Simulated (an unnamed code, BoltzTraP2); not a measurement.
# Band extrema and thermoelectric coefficients of CsCuCl2 (invented, alpha-NaFeO2 type)

Wanted: the gap, valleys, effective masses and constant-relaxation-time transport of CsCuCl2 (invented, alpha-NaFeO2 type).

Method: DFT PBE, scalar-relativistic, plane waves, PAW, in the unnamed code.

Report form: the programs' logs are mostly left out.

**1. The structure**

It takes space group R-3m (No. 166, trigonal). The conventional cell has a = 4.285 Å, b = 4.285 Å, c = 20.992 Å, α = 90.00°, β = 90.00°, γ = 120.00°. Nearest to Cs lie 6 Cl at 3.03 Å. Nearest to Cu lie 6 Cl at 3.03 Å. Nearest to Cl lie 3 Cs at 3.03 Å and 3 Cu at 3.03 Å. Farther neighbours and most contacts between anions are not listed.

As a file:

```cif
data_structure
_symmetry_space_group_name_H-M 'P 1'
_symmetry_Int_Tables_number 1
_cell_length_a 7.4220
_cell_length_b 7.4220
_cell_length_c 7.4220
_cell_angle_alpha 33.557
_cell_angle_beta 33.557
_cell_angle_gamma 33.557
_cell_volume 111.27
loop_
_atom_site_label
_atom_site_type_symbol
_atom_site_fract_x
_atom_site_fract_y
_atom_site_fract_z
_atom_site_occupancy
Cs1 Cs 0.00000 0.00000 0.00000 1
Cu2 Cu 0.50000 0.50000 0.50000 1
Cl3 Cl 0.25000 0.25000 0.25000 1
Cl4 Cl 0.75000 0.75000 0.75000 1
```

**2. A first look on a coarse mesh**

A cheap first run: it tells metal from semiconductor and sets the mesh and the occupations of what follows.

The input, input.yaml:

```yaml
crystal:
  lattice:
    - [2.142534, 1.236992, 6.997485]
    - [-2.142534, 1.236992, 6.997485]
    - [0.0, -2.473985, 6.997485]
  atoms:
    - { symbol: Cs, position: [1.0, 0.0, 0.0] }
    - { symbol: Cu, position: [0.5, 0.5, 0.5] }
    - { symbol: Cl, position: [0.25, 0.25, 0.25] }
    - { symbol: Cl, position: [0.75, 0.75, 0.75] }
kpoints:
  mp_grid: { grid: [6, 6, 6] }
hamiltonian:
  xc: pbe
scf:
  occupations: { method: gaussian, width: 0.1 }
output:
  forces: true
  stress: true
  eigenvalues: true
```

On the command line:

```
$ dft run input.yaml --threads 2 --pin off --max-ram 5120MiB --backend cpu --events-out ev --progress --plain --runs-dir out
```

The job ended after 1.7 s (2 threads of Intel Xeon Platinum 8488C (Sapphire Rapids), shared host; peak memory 0.49 GiB).

Numbers from this step:

| Item | Value |
| --- | --- |
| free energy | -14457.3880 eV |
| pressure | 4.220 GPa |
| energy per atom | -3614.3470 eV |
| volume per atom | 27.82 Å³ |
| VBM k | 0, 0, -0.5 |
| CBM k | 0, 0, 0 |
| gap on the ground-state mesh | 1.209 eV |
| direct gap on the ground-state mesh | 1.362 eV |

Force by atom:

| atom | x (eV/Å) | y (eV/Å) | z (eV/Å) | size |
| --- | --- | --- | --- | --- |
| Cs1 | 0.00 | 0.00 | 0.00 | 0.00 |
| Cu2 | 0.00 | 0.00 | 0.00 | 0.00 |
| Cl3 | 0.00 | 0.00 | -2.29 | 2.29 |
| Cl4 | 0.00 | 0.00 | 2.29 | 2.29 |

The cell starts compressed (4.2 GPa), and the mesh shows a gap of 1.21 eV.

**3. Rough relaxation**

The start is far from rest, so a rough relaxation on the coarse mesh comes first.

input.yaml: that of step 2 with these lines changed.

```diff
@@ -20 +20,6 @@
   eigenvalues: true
+relax:
+  adjacent_minimum: "off"
+  f_tol: 0.05
+  max_steps: 80
+  cell: { stress_tol: 0.5 }
```

Run time: 11 s. Hardware: 2 threads; peak memory 0.52 GiB; 21 s of CPU time.

Step by step:

| step | energy less that of the first step (eV) | largest force component (eV/Å) | pressure (GPa) | volume (Å³) |
| --- | --- | --- | --- | --- |
| 1 | 0.0000 | 2.2903 | 4.22 | 111.27 |
| 2 | -0.7703 | 1.3925 | 0.75 | 114.94 |
| 3 | -1.1929 | 0.7029 | -0.49 | 113.31 |
| 4 | -1.3420 | 0.1525 | 0.08 | 107.74 |
| 5 | -1.3478 | 0.0026 | -0.15 | 108.59 |
| 6* | -1.3474 | 0.0025 | -0.15 | 108.59 |

Relaxation steps marked * repeat the geometry before them on a plane-wave basis chosen anew for their cell, so energy and pressure can jump there.

Forces are held to the 12 operations that the run works with; a distortion that breaks them can't arise in this run.

| conventional cell, symmetrised | before | after | change |
| --- | --- | --- | --- |
| a (Å) | 4.285 | 4.185 | -2.3 % |
| b (Å) | 4.285 | 4.185 | -2.3 % |
| c (Å) | 20.992 | 21.478 | +2.3 % |
| volume (Å³/atom) | 27.82 | 27.15 | -2.4 % |

The atoms that moved most (Å, as changes of fractional coordinates times the final cell):

| atom | dx | dy | dz | length |
| --- | --- | --- | --- | --- |
| Cl3 | 0.000 | 0.000 | -0.567 | 0.567 |
| Cl4 | 0.000 | 0.000 | 0.567 | 0.567 |

Numbers from this step:

| Item | Value |
| --- | --- |
| free energy | -14458.7354 eV |
| pressure | -0.1481 GPa |
| energy per atom | -3614.6838 eV |
| volume per atom | 27.15 Å³ |
| VBM k | -0.5, -0.5, -0.5 |
| gap on the ground-state mesh | 1.239 eV |
| direct gap on the ground-state mesh | 1.282 eV |

The relaxation ends with a largest force component of 0.0025 eV/Å and a pressure of -0.15 GPa.

**4. Relaxing the structure**

Gaps and masses hang on the geometry, which is therefore relaxed at this level first.

The input, input.yaml:

```yaml
crystal:
  lattice:
    - [2.0924544404, 1.2080789639, 7.1592467586]
    - [-2.0924544404, 1.2080789639, 7.1592467586]
    - [0.0, -2.4161584394, 7.1592466723]
  atoms:
    - { symbol: Cs, position: [1.0, 0.0, 0.0] }
    - { symbol: Cu, position: [0.5, 0.5, 0.5] }
    - { symbol: Cl, position: [0.2235812286, 0.2235812286, 0.2235812286] }
    - { symbol: Cl, position: [0.7764187714, 0.7764187714, 0.7764187714] }
kpoints:
  mp_grid: { grid: [9, 9, 9] }
hamiltonian:
  xc: pbe
scf:
  occupations: { method: gaussian, width: 0.02 }
output:
  forces: true
  stress: true
  eigenvalues: true
  write_density: true
  write_potential: true
  elf: true
  volumetric_format: npy
relax:
  adjacent_minimum: "off"
  f_tol: 0.005
  max_steps: 80
  cell: { stress_tol: 0.05 }
```

Run time: 21 s. Hardware: 2 threads; peak memory 0.62 GiB; 40 s of CPU time.

Relaxation path:

| step | energy less that of the first step (eV) | largest force component (eV/Å) | pressure (GPa) | volume (Å³) |
| --- | --- | --- | --- | --- |
| 1 | 0.0000 | 0.0025 | -0.15 | 108.59 |
| 2 | -0.0021 | 0.0184 | -0.10 | 108.22 |
| 3 | -0.0023 | 0.0597 | 0.13 | 107.06 |
| 4 | -0.0032 | 0.0047 | 0.00 | 107.61 |
| 5* | -0.0030 | 0.0047 | 0.00 | 107.61 |

Relaxation steps marked * repeat the geometry before them on a plane-wave basis chosen anew for their cell, so energy and pressure can jump there.

Forces are held to the 12 operations that the run works with; a distortion that breaks them can't arise in this run.

| conventional cell, symmetrised | before | after | change |
| --- | --- | --- | --- |
| a (Å) | 4.185 | 4.142 | -1.0 % |
| b (Å) | 4.185 | 4.142 | -1.0 % |
| c (Å) | 21.478 | 21.732 | +1.2 % |
| volume (Å³/atom) | 27.15 | 26.90 | -0.9 % |

The relaxed structure:

```xyz
4
Lattice="2.0708 1.1956 7.2441 -2.0708 1.1956 7.2441 0.0000 -2.3912 7.2441" Properties=species:S:1:pos:R:3 pbc="T T T"
Cs    2.0708    1.1956    7.2441
Cu    0.0000    0.0000   10.8662
Cl    0.0000    0.0000    4.8631
Cl    0.0000    0.0000   16.8693
```

Numbers from this step:

| Property | Result |
| --- | --- |
| free energy | -14458.7385 eV |
| pressure | 0.004839 GPa |
| energy per atom | -3614.6846 eV |
| volume per atom | 26.90 Å³ |
| VBM k | 0.4444, 0.4444, 0.4444 |
| gap on the ground-state mesh | 1.243 eV |
| direct gap on the ground-state mesh | 1.285 eV |

Electrostatic potential energy in the ac plane of the conventional cell at fractional y = 0.000, with atoms of Cs and Cu and Cl within 0.2 Å of it. With pseudopotentials it is smooth inside the atoms' cores, unlike the true potential.

Ten even steps from '0' (-38 eV) to '9' (11 eV), each cell a mean:
```
44468999987544
88999999999988
99999999999999
99999999999999
45799999999864
00489999999620
88999999999998
99998887889999
99998888889999
99999999999999
89999999999999
01489999999731
23689999999742
99999999999999
99999999999999
99998887888999
99998888889999
67899999999986
00389999999610
56899999999976
99999999999999
99999999999999
77899999999887
44458899987444
```
Columns run along a (4.1 Å; values clipped at the 3rd and 97th percentile), rows up along c (21.7 Å), edges of the conventional cell, whose origin can differ from the input's. Atoms in or near the plane, at fractional coordinates: Cs at (0.00, 0.00), Cu at (0.00, 0.50), Cl at (0.00, 0.22), Cl at (0.00, 0.78).

ELF in the ac plane of the conventional cell at fractional y = 0.000, with atoms of Cs and Cu and Cl within 0.2 Å of it. It is the smooth field of the valence electrons, not physical close to the nuclei.

Ten even steps from '_' (0.01) to '@' (0.85), each cell a mean:
```
**##@@@@**::____..==%%@@@@**
++==--::..::--==--....::==++
______..--++******==::______
::::..__..................::
@@@@%%**--..______..==##@@@@
**%%@@@@**::____..==%%@@@@##
%%%%**==::..........::++##%%
..____::==##%%%%%%**--..____
______::==++******==--..____
________..::::::::....______
........--++####**==::......
**==::......::::::......::++
==--......::------::....::==
..____..--++**##**==::..__..
________....::::....________
______::==**######**--..____
::......--**##%%##++::......
@@@@##++::..______..==**%%@@
**%%@@@@**::____..==%%@@@@##
@@%%##++::..______..--**%%%%
....____..::::::::....____..
______..--++####**==::______
##**++--....::--::..::==++##
==**@@@@##--____..++%%@@%%++
```
Columns run along a (4.1 Å), rows up along c (21.7 Å), edges of the conventional cell, whose origin can differ from the input's. Atoms in or near the plane, at fractional coordinates: Cs at (0.00, 0.00), Cu at (0.00, 0.50), Cl at (0.00, 0.22), Cl at (0.00, 0.78).

Valence density in the ac plane of the conventional cell at fractional y = 0.000, with atoms of Cs and Cu and Cl within 0.2 Å of it. It is the smooth field of the valence electrons, not physical close to the nuclei.

Values in e/Å³, 24 rows by 14 columns, each cell a mean:
```
 1  1  1  1  0  0  0  0  0  0  0  1  1  1
 0  0  0  0  0  0  0  0  0  0  0  0  0  0
 0  0  0  0  0  0  0  0  0  0  0  0  0  0
 0  0  0  0  0  0  0  0  0  0  0  0  0  0
 1  1  1  0  0  0  0  0  0  0  0  0  1  1
 1  2  1  1  0  0  0  0  0  0  0  1  2  1
 1  0  0  0  0  0  0  0  0  0  0  0  0  0
 0  0  0  0  0  0  0  0  0  0  0  0  0  0
 0  0  0  0  0  0  0  0  0  0  0  0  0  0
 0  0  0  0  0  0  0  0  0  0  0  0  0  0
 0  0  0  0  0  0  0  0  0  0  0  0  0  0
26 10  2  0  0  0  0  0  0  0  0  1  4 18
15  6  1  0  0  0  0  0  0  0  0  0  3 10
 0  0  0  0  0  0  0  0  0  0  0  0  0  0
 0  0  0  0  0  0  0  0  0  0  0  0  0  0
 0  0  0  0  0  0  0  0  0  0  0  0  0  0
 0  0  0  0  0  0  0  0  0  0  0  0  0  0
 1  1  0  0  0  0  0  0  0  0  0  0  1  1
 1  2  1  1  0  0  0  0  0  0  0  1  2  1
 1  1  0  0  0  0  0  0  0  0  0  0  1  1
 0  0  0  0  0  0  0  0  0  0  0  0  0  0
 0  0  0  0  0  0  0  0  0  0  0  0  0  0
 0  0  0  0  0  0  0  0  0  0  0  0  0  0
 1  1  1  1  0  0  0  0  0  0  0  1  1  1
```
Columns run along a (4.1 Å), rows up along c (21.7 Å), edges of the conventional cell, whose origin can differ from the input's. Atoms in or near the plane, at fractional coordinates: Cs at (0.00, 0.00), Cu at (0.00, 0.50), Cl at (0.00, 0.22), Cl at (0.00, 0.78).

**5. Tighter thresholds**

The runs that follow take small differences, which need a base closer to rest than an ordinary relaxation gives.

The input, input.yaml:

```yaml
crystal:
  lattice:
    - [2.0708409627, 1.1956004148, 7.2441463138]
    - [-2.0708409627, 1.1956004148, 7.2441463138]
    - [0.0, -2.3912013471, 7.2441462284]
  atoms:
    - { symbol: Cs, position: [1.0, 0.0, 0.0] }
    - { symbol: Cu, position: [0.5, 0.5, 0.5] }
    - { symbol: Cl, position: [0.2237726092, 0.2237726092, 0.2237726092] }
    - { symbol: Cl, position: [0.7762273908, 0.7762273908, 0.7762273908] }
kpoints:
  mp_grid: { grid: [9, 9, 9] }
hamiltonian:
  xc: pbe
scf:
  occupations: { method: fixed }
output:
  forces: true
  stress: true
  eigenvalues: true
relax:
  adjacent_minimum: "off"
  f_tol: 0.001
  max_steps: 60
  cell: { stress_tol: 0.01 }
```

Run time: 16 s. Hardware: 2 threads; peak memory 0.59 GiB.

Little changed from the start: no atom moved by 0.005 Å and no cell edge by 0.1 %.

This step gave:

```
pressure                            : 0.001367 GPa
volume per atom                     : 26.91 Å³
gap on the ground-state mesh        : 1.242 eV
direct gap on the ground-state mesh : 1.284 eV
```

**6. Band mesh and path**

Transport needs the bands over the whole zone. They are solved at fixed density on 18×18×18 points, with empty bands.

The input, input.yaml:

```yaml
crystal:
  lattice:
    - [2.0711475054, 1.1957773973, 7.2431120733]
    - [-2.0711475054, 1.1957773973, 7.2431120733]
    - [0.0, -2.391555312, 7.2431119879]
  atoms:
    - { symbol: Cs, position: [1.0, 0.0, 0.0] }
    - { symbol: Cu, position: [0.5, 0.5, 0.5] }
    - { symbol: Cl, position: [0.223725104, 0.223725104, 0.223725104] }
    - { symbol: Cl, position: [0.776274896, 0.776274896, 0.776274896] }
kpoints:
  mp_grid: { grid: [9, 9, 9] }
  band_path:
    path:
      - [[0.0, 0.0, 0.0], [0.5, 0.5, 0.5], [0.81516316, 0.18483684, 0.5]]
      - [[0.5, -0.18483684, 0.18483684], [0.5, 0.0, 0.0], [0.0, 0.0, 0.0], [0.34241842, -0.34241842, 0.0]]
      - [[0.65758158, 0.0, 0.34241842], [0.5, 0.0, 0.5], [0.0, 0.0, 0.0]]
    npoints: 8
hamiltonian:
  xc: pbe
scf:
  occupations: { method: gaussian, width: 0.01 }
  n_extra_bands: 10
output:
  eigenvalues: true
  boltztrap: { nscf_kmesh: [18, 18, 18] }
checkpoint:
  read: start.run
  write: ck
  compress: false
  write_wavefunctions: false
  write_every: 100000
```

Run time: 19 s. Hardware: 2 threads; peak memory 1.1 GiB; 37 s of CPU time.

The electronic bands at the labelled points (eV, zero at the Fermi level of the run; v1 is the highest filled band, c1 the lowest empty one):

| point | v4 | v3 | v2 | v1 | c1 | c2 | c3 | c4 |
| --- | --- | --- | --- | --- | --- | --- | --- | --- |
| Γ | -1.35 | -1.28 | -0.66 | -0.66 | 0.62 | 2.30 | 3.35 | 4.13 |
| halfway | -1.34 | -1.28 | -0.64 | -0.64 | 1.00 | 2.13 | 3.12 | 4.18 |
| T | -1.34 | -1.27 | -0.62 | -0.62 | 1.65 | 1.78 | 2.78 | 4.23 |
| halfway | -1.25 | -1.22 | -0.85 | -0.72 | 2.14 | 2.83 | 3.08 | 4.03 |
| H2 | -1.18 | -1.18 | -0.84 | -0.80 | 2.89 | 3.49 | 3.72 | 4.84 |
| jump to H0 | -1.18 | -1.18 | -0.84 | -0.80 | 2.89 | 3.49 | 3.72 | 4.84 |
| halfway | -1.21 | -1.20 | -0.84 | -0.81 | 2.53 | 2.74 | 4.22 | 4.59 |
| L | -1.26 | -1.21 | -0.81 | -0.69 | 1.82 | 2.65 | 3.56 | 5.45 |
| halfway | -1.23 | -1.22 | -0.84 | -0.71 | 1.91 | 2.44 | 3.59 | 4.69 |
| Γ | -1.35 | -1.28 | -0.66 | -0.66 | 0.62 | 2.30 | 3.35 | 4.13 |
| halfway | -1.23 | -1.22 | -0.83 | -0.79 | 2.26 | 2.78 | 3.33 | 4.58 |
| S0 | -1.18 | -1.18 | -0.85 | -0.80 | 2.88 | 3.56 | 3.68 | 4.92 |
| jump to S2 | -1.18 | -1.18 | -0.85 | -0.80 | 2.88 | 3.56 | 3.68 | 4.92 |
| halfway | -1.23 | -1.20 | -0.86 | -0.74 | 2.30 | 2.71 | 4.33 | 4.75 |
| F | -1.27 | -1.21 | -0.88 | -0.73 | 1.80 | 2.36 | 4.25 | 4.86 |
| halfway | -1.24 | -1.22 | -0.79 | -0.69 | 2.06 | 2.62 | 3.26 | 4.37 |
| Γ | -1.35 | -1.28 | -0.66 | -0.66 | 0.62 | 2.30 | 3.35 | 4.13 |

On this path the gap is indirect, 1.24 eV, with the valence top at T and the conduction bottom at Γ. The least direct gap is 1.28 eV.

**7. Effective masses**

Central differences along 13 directions give the curvature at each extremum. Two step lengths are used, which the caption names.

input.yaml, the sections that differ from step 6:

```yaml
kpoints:
  mp_grid: { grid: [9, 9, 9] }
output:
  eigenvalues: true
  eigenstates:
    kpoints:
      - [0.0, 0.0, 0.0]
      - [0.002637067, -0.002637067, 0.0]
      - [0.001522511, 0.001522511, -0.003045023]
      - [0.009222217, 0.009222217, 0.009222217]
      - [0.002941266, -0.00078811, -0.002153156]
      - [0.00078811, -0.002941266, 0.002153156]
      - [0.00838578, 0.004656404, 0.006521092]
      - [-0.004656404, -0.00838578, -0.006521092]
      [... 151 more points cut here ...]
# crystal, hamiltonian, scf, checkpoint: as in step 6
```

Run time: 7.2 s. Hardware: 2 threads; peak memory 0.59 GiB.

Numbers from this step:

| Item | Value |
| --- | --- |
| gap | 1.241 eV |
| least direct gap at the extrema | 1.284 eV |

Principal masses from central differences at 0.008 and 0.03 1/Å; none where several bands meet, where no mass tensor could be fitted or where the gap at the point is too small for a parabola. Band extrema:

| band | point | k1 | k2 | k3 | valleys in the zone | degeneracy | E - E_VBM (eV) | direct gap there (eV) | m1 (m_e) | m2 (m_e) | m3 (m_e) | DOS mass of one valley (m_e) | conductivity mass (m_e) | non-parabolicity (1/eV) |
| --- | --- | --- | --- | --- | --- | --- | --- | --- | --- | --- | --- | --- | --- | --- |
| conduction | Γ | 0 | 0 | 0 | 1 | 1 | 1.241 | 1.284 | 0.335 | 0.335 | 0.408 | 0.357 | 0.356 | - |
| valence | T | -0.5 | -0.5 | -0.5 | 1 | 2 | 0 | 2.271 | - | - | - | - | - | - |
| valence | L | 0 | 0 | -0.5 | 3 | 1 | -0.0661 | 2.503 | 1.53 | 4.49 | 19.1 | 5.09 | 3.24 | - |

Cartesian directions of the cell. Directional masses, by row:

| band | point | branch from the edge | offset from the edge (eV) | m along 100 (m_e) | m along 010 (m_e) | m along 001 (m_e) | m along 110 (m_e) | m along 101 (m_e) | m along 011 (m_e) | m along 111 (m_e) |
| --- | --- | --- | --- | --- | --- | --- | --- | --- | --- | --- |
| conduction | Γ | 1 | 0 | 0.335 | 0.335 | 0.407 | 0.334 | 0.367 | 0.368 | 0.357 |
| valence | T | 1 | 0 | 3.73 | 3.73 | 6.83 | 3.73 | 5.71 | 3.21 | 6.7 |
| valence | T | 2 | 0 | 1.15 | 1.15 | 6.83 | 1.15 | 1.85 | 2.46 | 1.42 |
| valence | L | 1 | 0 | 1.53 | 9.18 | 6.01 | 2.62 | 2.45 | 4.58 | 2.76 |

The band alignment (eV, zero at the valence-band maximum):

|  | energy (eV) |
| --- | --- |
| conduction Γ | 1.24 |
| valence T | 0.00 |
| valence T | 0.00 |
| valence L | -0.07 |

The refined gap is 1.241 eV, within a few meV of the value on the ground-state mesh. Spin–orbit coupling is left out, and with these heavy atoms it can move the edges and change the masses.

(Part 1 of 2 ends here.)

[Launcher and loader lines and one remark on files are left out of these logs.]

[Logs are printed without paths, hosts, clocks, repeated set-up lines and the standing remarks that a program may print on its own settings, such as how far it seeks lower states.]

[Hosts, paths, dates, database ids (printed as entryN), source tags and the programs' standing remarks are cut or masked in the printed files.]
